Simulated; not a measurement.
**SnS (puckered monolayer (GeS type)): the G0W0 gap against the k mesh**

How dense a mesh does GW need for SnS (puckered monolayer (GeS type)), and how does the time grow?

Method: G0W0 on PBE, plane waves, PAW; PAW set soft_1.

Report form: the programs' logs are mostly left out.

## Step 1: The starting structure

The cell holds 4 atoms: 2 Sn and 2 S. Its edges and angles: a = 4.320 Å, b = 4.069 Å, c = 28.900 Å, α = 90.0°, β = 90.0°, γ = 90.0°. Vacuum lies along c.

The structure was relaxed with PBE. The runs that relaxed it are not among those shown. The Coulomb interaction is cut off across the vacuum.

## Step 2: The 2×2×1 mesh

G0W0 replaces the xc potential by the self-energy, built once from these orbitals. Only a window of levels is corrected, while the sums run over the empty bands that the input names. This step takes PAW set soft_1 files.

The input, input.yaml:

```yaml
crystal:
  lattice:
    - [4.3204508104, 0.0, 0.0]
    - [0.0, 4.0691825587, 0.0]
    - [0.0, 0.0, 28.9]
  atoms:
    - { symbol: Sn, position: [0.0908277347, 0.0, 0.5493974955] }
    - { symbol: S, position: [0.5091722653, 0.5, 0.5394904104] }
    - { symbol: Sn, position: [0.5908277347, 0.5, 0.4506025045] }
    - { symbol: S, position: [0.0091722653, 0.0, 0.4605095896] }
  periodic: [true, true, false]
kpoints:
  mp_grid: { grid: [2, 2, 1] }
hamiltonian:
  xc: pbe
  pseudopotentials: { kind: paw, paw: { folder: soft_1 } }
scf:
  occupations: { method: fixed }
gw:
  n_empty_bands: 618
  ecut_chi: 66.0
  qp_bands: [v2, c2]
  qp_kpoints: band_edges
  screening: { model: contour_deformation }
```

The run is started by

```console
$ dft run input.yaml --threads 3 --pin off --max-ram 92160MiB --backend cuda --events-out ev --progress --plain --runs-dir out --devices 1 --max-vram 13GiB
```

Run time: 9.5 s. Hardware: 1 × NVIDIA H100 80GB HBM3 (shared by 6 runs) with 3 threads of AMD EPYC 7R13 (Zen 3), shared host; peak memory 1.9 GiB.

Numbers from this step:

```yaml
bands_summed: 638
plane_waves_in_the_screening_matrix: 591
q_points_in_the_mesh: 4
g0w0_gap_on_the_mesh: 2.092 eV
k_of_the_valence_top: 0, 0, 0
k_of_the_conduction_bottom: 0, 0, 0
starting_gap_on_the_mesh: 1.852 eV
z_at_the_valence_top: 0.7129
z_at_the_conduction_bottom: 0.7613
least_direct_g0w0_gap_on_the_computed_points: 2.092 eV
```

The gap on the mesh goes from 1.85 eV to 2.09 eV, a correction of +0.24 eV. Between the two edge states, bare exchange in place of the xc potential would open the gap by 4.90 eV, and correlation takes back 4.66 eV.

## Step 3: The 4×4×1 mesh

Only the mesh changes. It samples the long-range screening, which converges on its own terms.

input.yaml: that of step 2 with these lines changed.

```diff
@@ -12,3 +12,3 @@
 kpoints:
-  mp_grid: { grid: [2, 2, 1] }
+  mp_grid: { grid: [4, 4, 1] }
 hamiltonian:
```

Wall time 23 s (1 × NVIDIA H100 80GB HBM3 (shared by 6 runs) with 3 threads); peak memory 2.6 GiB.

Numbers from this step:

* bands summed: 638
* plane waves in the screening matrix: 591
* q-points in the mesh: 16
* G0W0 gap on the mesh: 2.733 eV
* k of the valence top: 0, 0, 0
* k of the conduction bottom: 0, 0, 0
* starting gap on the mesh: 1.883 eV
* Z at the valence top: 0.7229
* Z at the conduction bottom: 0.7713
* least direct G0W0 gap on the computed points: 2.733 eV

Against the run with 2×2×1 mesh, 618 empty bands, screening to 66 eV, PAW set soft_1 files, the gap moves by +0.64 eV, while the start moved by +0.03 eV.

## Step 4: The 6×6×1 mesh

input.yaml: that of step 3 with these lines changed.

```diff
@@ -12,3 +12,3 @@
 kpoints:
-  mp_grid: { grid: [4, 4, 1] }
+  mp_grid: { grid: [6, 6, 1] }
 hamiltonian:
```

The job ended after 60 s (1 × NVIDIA H100 80GB HBM3 (shared by 6 runs) with 3 threads; peak memory 3.7 GiB).

Numbers from this step:

- bands summed: 638
- plane waves in the screening matrix: 591
- G0W0 gap on the mesh: 2.611 eV
- k of the valence top: 0.3333, 0, 0
- k of the conduction bottom: 0, 0, 0
- starting gap on the mesh: 1.840 eV
- least direct G0W0 gap on the computed points: 2.732 eV

Against the run with 4×4×1 mesh, 618 empty bands, screening to 66 eV, PAW set soft_1 files, the gap moves by −0.12 eV, while the start moved by −0.04 eV. A band edge is found at another k point on this mesh.

## Step 5: The 8×8×1 mesh

input.yaml: that of step 4 with these lines changed.

```diff
@@ -12,3 +12,3 @@
 kpoints:
-  mp_grid: { grid: [6, 6, 1] }
+  mp_grid: { grid: [8, 8, 1] }
 hamiltonian:
```

The job ended after 4 min (1 × NVIDIA H100 80GB HBM3 (shared by 6 runs) with 3 threads; peak memory 5.3 GiB).

Numbers from this step:

* bands summed: 638
* plane waves in the screening matrix: 591
* G0W0 gap on the mesh: 2.361 eV
* k of the valence top: 0.375, 0, 0
* k of the conduction bottom: 0, 0.375, 0
* starting gap on the mesh: 1.547 eV
* least direct G0W0 gap on the computed points: 2.470 eV

Against the run with 6×6×1 mesh, 618 empty bands, screening to 66 eV, PAW set soft_1 files, the gap moves by −0.25 eV, while the start moved by −0.29 eV. A band edge is found at another k point on this mesh.

## Step 6: The meshes together

Times are wall times on 1 × NVIDIA H100 80GB HBM3 (shared by 6 runs) with 3 threads of AMD EPYC 7R13 (Zen 3), shared host, good to a factor of about two.

```
 mesh  points  irreducible  start (eV)  G0W0 (eV)  shift (eV)  mean of 1 + 4πα/V (set by the cell height)   time
2×2×1       4            4       1.852      2.092      +0.240                                        2.70  9.5 s
4×4×1      16            9       1.883      2.733      +0.850                                        2.29   23 s
6×6×1      36           16       1.840      2.611      +0.771                                        2.49   60 s
8×8×1      64           25       1.547      2.361      +0.814                                        2.60  4 min
```

## Step 7: Summary of results

| Item | Value |
| --- | --- |
| 2×2×1 | 2.092 eV (shift +0.240) |
| 4×4×1 | 2.733 eV (shift +0.850) |
| 6×6×1 | 2.611 eV (shift +0.771) |
| 8×8×1 | 2.361 eV (shift +0.814) |
| settings | PBE start, 618 empty bands, 66 eV |

What this shows: The shift is +0.24 eV on 2×2×1 and +0.81 eV on 8×8×1. On 8×8×1 the edges lie at (0.375, 0.000, 0.000) and (0.000, 0.375, 0.000), on 6×6×1 at (0.333, 0.000, 0.000) and Γ, so these two shifts belong to different pairs of states. The mean of 1 + 4πα/V (set by the cell height) ranges from 2.29 to 2.70 and ends at 2.60. The starting gap changes too, by 0.34 eV, since the meshes hold different points and converge the density differently. From 4 to 64 points the time grows 25-fold. Bands and cutoff are modest here, so the values stand off the basis limit. The mesh in the plane is coarse for a sheet; gap and any exciton binding can still move on denser ones. The many-body steps are scalar-relativistic: spin-orbit coupling is not in them.

[Paths, hosts, dates, memory and timing lines, banners, echoed tables and standing remarks are left out of the program output.]

[Logs are printed without paths, hosts, clocks, repeated set-up lines and the standing remarks that a program may print on its own settings, such as how far it seeks lower states.]

[Runs of the session that timed out or met a known fault of the program may be left out.]

[Cells called generated may have been cut or substituted from an entry of the Crystallography Open Database or the Materials Project.]

[Hosts, paths, dates, database ids (printed as entryN), source tags and the programs' standing remarks are cut or masked in the printed files.]
